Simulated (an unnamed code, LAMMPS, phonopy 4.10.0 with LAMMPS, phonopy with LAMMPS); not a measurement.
# VMo3 (Pm-3m): what fitted potentials make of the phonons, part 4 of 4

How near do fitted potentials come to DFT for the vibrations of VMo3 (Pm-3m)?

unnamed code; DFT PBE, scalar-relativistic, plane waves, PAW (first level; the others are named where they enter).

So far. Step 10 (Side by side: unnamed-code PBE and LAMMPS second-neighbour …): The two meshes share Γ alone, where the optical modes differ by 59.2 cm⁻¹ at most; along the path, away from Γ and branch by branch, the interpolated bands part by up to 220 cm⁻¹.

The structure was built from a prototype and need not be the compound's stable phase.

## (14) Force constants by phonopy, LAMMPS second-neighbour MEAM (MoCoNiVFeAlCr) (continued)

Level of this step: second-neighbour MEAM (MoCoNiVFeAlCr) interatomic potential (phonopy 4.10.0 with LAMMPS).

Phonopy, no LO-TO term. Phonon branches along the path, in cm⁻¹:

```csv
point,branch 1,branch 2,branch 3,branch 4,branch 9,branch 10,branch 11,branch 12
Γ,0,0,0,109,198,285,285,285
halfway,48,48,104,116,210,275,280,280
X,76,76,109,109,231,268,270,270
halfway,70,77,101,118,258,266,286,287
M,49,88,96,96,243,284,299,299
halfway,41,70,104,117,253,271,275,289
Γ,0,0,0,109,198,285,285,285
halfway,58,58,93,134,251,291,292,292
R,48,48,48,87,302,302,302,342
halfway,72,79,82,103,270,288,296,305
X,76,76,109,109,231,268,270,270
jump to R,48,48,48,87,302,302,302,342
halfway,49,79,79,88,284,299,299,320
M,49,88,96,96,243,284,299,299
```

The phonon density of states has structure finer than the step of the table below, so its rows give means over 20 cm⁻¹, whole bins alone (the curve runs from -10 to 361 cm⁻¹). Peaks (cm⁻¹: height): Mo 78.6: 0.0587, 116.0: 0.0610, 129.9: 0.108, 181.3: 0.0393, 281.6: 0.0508; V 132.3: 0.0278, 260.6: 0.0313, 295.5: 0.0537.

Phonopy on the run's constants, 15x15x15 mesh, Gaussian sigma 2.6 cm-1. Phonon density of states against wavenumber; means over each step; values in 1/cm⁻¹/cell:

```csv
wavenumber (cm⁻¹),Mo,V
0,7.3e-5,1.3e-5
20,0.00207,3.5e-4
40,0.0137,0.00179
60,0.0438,0.00335
80,0.0479,0.00245
100,0.0491,0.00307
120,0.0629,0.00801
140,0.0421,0.0103
160,0.0231,0.00342
180,0.0298,0.00434
200,0.0298,0.00635
220,0.0133,0.00328
240,0.00513,0.00534
260,0.0125,0.0252
280,0.0421,0.0430
300,0.0259,0.0296
320,0.00533,1.2e-4
340,0.00133,9.8e-7
```

Harmonic thermodynamic functions per atom, summed by phonopy over a mesh off the zone centre; melting is ignored. Thermodynamic functions:

```csv
T (K),F_vib (meV/atom),S (J/mol-atom/K),C_V (J/mol-atom/K)
0,32.46,0,0
50,31.83,3.906,7.411
100,27.79,11.7,15.27
200,8.54,24.67,21.47
300,-22,33.77,23.27
400,-60.68,40.58,23.97
500,-105.6,45.97,24.31
600,-155.6,50.42,24.5
700,-209.9,54.2,24.62
800,-267.8,57.5,24.69
900,-329,60.41,24.75
1000,-392.9,63.02,24.78
```

The highest optical mode at Γ goes from 258 cm⁻¹ in the first level to 285 cm⁻¹ in the same cell, which was relaxed with PBE and not with second-neighbour MEAM (MoCoNiVFeAlCr).

## (15) The two compared: unnamed-code PBE and LAMMPS second-neighbour MEAM (MoCoNiVFeAlCr)

Worked out from the results:

```
root-mean-square difference             : 36.45 cm⁻¹
largest difference                      : 56.6 cm⁻¹
root-mean-square difference on the path : 93.3 cm⁻¹
largest difference on the path          : 222.6 cm⁻¹
```

Optical modes, paired by symmetry label. Frequencies side by side, by row:

```csv
q (reciprocal lattice),mode,unnamed-code PBE (cm⁻¹),LAMMPS second-neighbour MEAM (MoCoNiVFeAlCr) (cm⁻¹)
0 0 0,4,115.5,109.4
0 0 0,5,115.5,109.4
0 0 0,6,115.5,109.4
0 0 0,7,141.4,198
0 0 0,8,141.4,198
0 0 0,9,141.4,198
0 0 0,10,257.6,284.9
0 0 0,11,257.6,284.9
0 0 0,12,257.6,284.9
```

Lines: unnamed-code PBE. Phonon branches along the path, in cm⁻¹:

```csv
point,branch 1,branch 2,branch 3,branch 4,branch 9,branch 10,branch 11,branch 12
Γ,0,0,0,116,141,258,258,258
halfway,-45,-45,51,96,158,222,246,246
X,-48,-48,24,24,197,197,219,219
halfway,-115,-110,-47,-37,194,198,217,230
M,-134,-134,-102,-101,207,217,234,234
halfway,-116,-38,42,58,190,222,231,235
Γ,0,0,0,116,141,258,258,258
halfway,-103,-103,31,44,190,233,249,249
R,-76,-76,-76,8,278,293,293,293
halfway,-91,-80,-66,-61,230,231,252,260
X,-48,-48,24,24,197,197,219,219
R,-76,-76,-76,8,278,293,293,293
halfway,-98,-98,-90,-71,254,262,270,270
M,-134,-134,-102,-101,207,217,234,234
```

The same for LAMMPS second-neighbour MEAM (MoCoNiVFeAlCr):

```csv
point,branch 1,branch 2,branch 3,branch 4,branch 9,branch 10,branch 11,branch 12
Γ,0,0,0,109,198,285,285,285
X,76,76,109,109,231,268,270,270
M,49,88,96,96,243,284,299,299
Γ,0,0,0,109,198,285,285,285
R,48,48,48,87,302,302,302,342
X,76,76,109,109,231,268,270,270
R,48,48,48,87,302,302,302,342
M,49,88,96,96,243,284,299,299
```

Differences on the mesh leave out the acoustic modes at Γ and count each listed wavevector once.

The two meshes share Γ alone, where the optical modes differ by 56.6 cm⁻¹ at most; along the path, away from Γ and branch by branch, the interpolated bands part by up to 223 cm⁻¹.

## (16) The ladder

Results are set side by side.

No LO-TO term in any row. Ladder, by row:

```csv
level,volume (Å³/atom),highest (cm⁻¹),mean of the real modes (cm⁻¹),"deepest imaginary point, path included (cm⁻¹; 0: none)",zero-point energy (eV/cell),CPU time (s),supercell
unnamed-code PBE,15.52,293.3,161.8,-136,–,465.1,2x2x2
LAMMPS second-neighbour MEAM (MoCoNiVFeAlCr) (own cell),15.2,365.6,180.7,0,0.1344,–,3x3x3
LAMMPS second-neighbour MEAM (MoCoNiVFeAlCr),15.52,341.9,174.5,0,0.1298,–,3x3x3
```

The highest mode spans 293.3 to 365.6 cm⁻¹ over the rows.

## (17) What came out

| Quantity | Value |
| --- | --- |
| space group after relaxation | Pm-3m |
| volume per atom | 15.5 Å³ |
| lattice thermal conductivity at 300 K (lattice part), second-neighbour MEAM (MoCoNiVFeAlCr) | 2.84 W/(m K) |
| highest optical zone-centre mode (no LO-TO term) (first level) | 257.6 cm⁻¹ |
| lowest mode on the q mesh (acoustic ones at the zone centre apart) (first level) | -134.3 cm⁻¹ |
| highest frequency, unnamed-code PBE | 293.3 cm⁻¹ |
| highest frequency, LAMMPS second-neighbour MEAM (MoCoNiVFeAlCr) (own cell) | 365.6 cm⁻¹ |
| highest frequency, LAMMPS second-neighbour MEAM (MoCoNiVFeAlCr) | 341.9 cm⁻¹ |

**Reading.** In the first level's cell, LAMMPS second-neighbour MEAM (MoCoNiVFeAlCr) misses unnamed-code PBE by 32 % of its highest frequency (root mean square, along the path where the supercells differ). Each in its own relaxed cell, LAMMPS second-neighbour MEAM (MoCoNiVFeAlCr) misses unnamed-code PBE by 33 % of its highest frequency (root mean square, along the path where the supercells differ). With unnamed-code PBE, VMo3 is unstable, with a mode at 134i cm⁻¹, and its spectrum reaches 293 cm⁻¹. On stability, LAMMPS second-neighbour MEAM (MoCoNiVFeAlCr) (own cell) and LAMMPS second-neighbour MEAM (MoCoNiVFeAlCr) disagree with the reference. The conductivity holds three-phonon scattering in the relaxation-time approximation alone, on one supercell and mesh, none of them varied; electrons, boundaries and four-phonon events are left out. Fitted and semiempirical models are trusted only near the systems that they were fitted to. In a metal the frequencies hang on the k mesh and the smearing, most of all near Kohn anomalies. The runs are without spin polarisation, although the cell has an odd electron count or an open d or f shell, so a magnetic state was not tested. The structure is a hypothetical one, built on a prototype.

Measured cost of this study's runs, whether or not they are used above (VMo3), on shared hosts:

| program | run | level | atoms | k-mesh | cutoff | q-mesh | supercell | hardware | runs | wall time |
| --- | --- | --- | --- | --- | --- | --- | --- | --- | --- | --- |
| unnamed code | SCF | PBE | 4 | 6×6×6 | 420 eV | – | – | 2 threads of Arm Neoverse V2 | 1 | 0.87 s |
| unnamed code | cell relaxation | PBE | 4 | 6×6×6 | 420 eV | – | – | 2 threads of Arm Neoverse V2 | 1 | 4.3 s |
| unnamed code | cell relaxation | PBE | 4 | 10×10×10 | 420 eV | – | – | 2 threads of Arm Neoverse V2 | 2 | 10 to 11 s each |
| unnamed code | DFPT phonons | PBE | 4 | 8×8×8 | 420 eV | 2×2×2 | – | 2 threads of Arm Neoverse V2 | 1 | 3.9 min |

[Host names and launcher messages were left out of these logs when they were recorded.]

[Logs are printed without paths, hosts, clocks, repeated set-up lines and the standing remarks that a program may print on its own settings, such as how far it seeks lower states.]

[Hosts, paths, dates, database ids (printed as entryN), source tags and the programs' standing remarks are cut or masked in the printed files.]
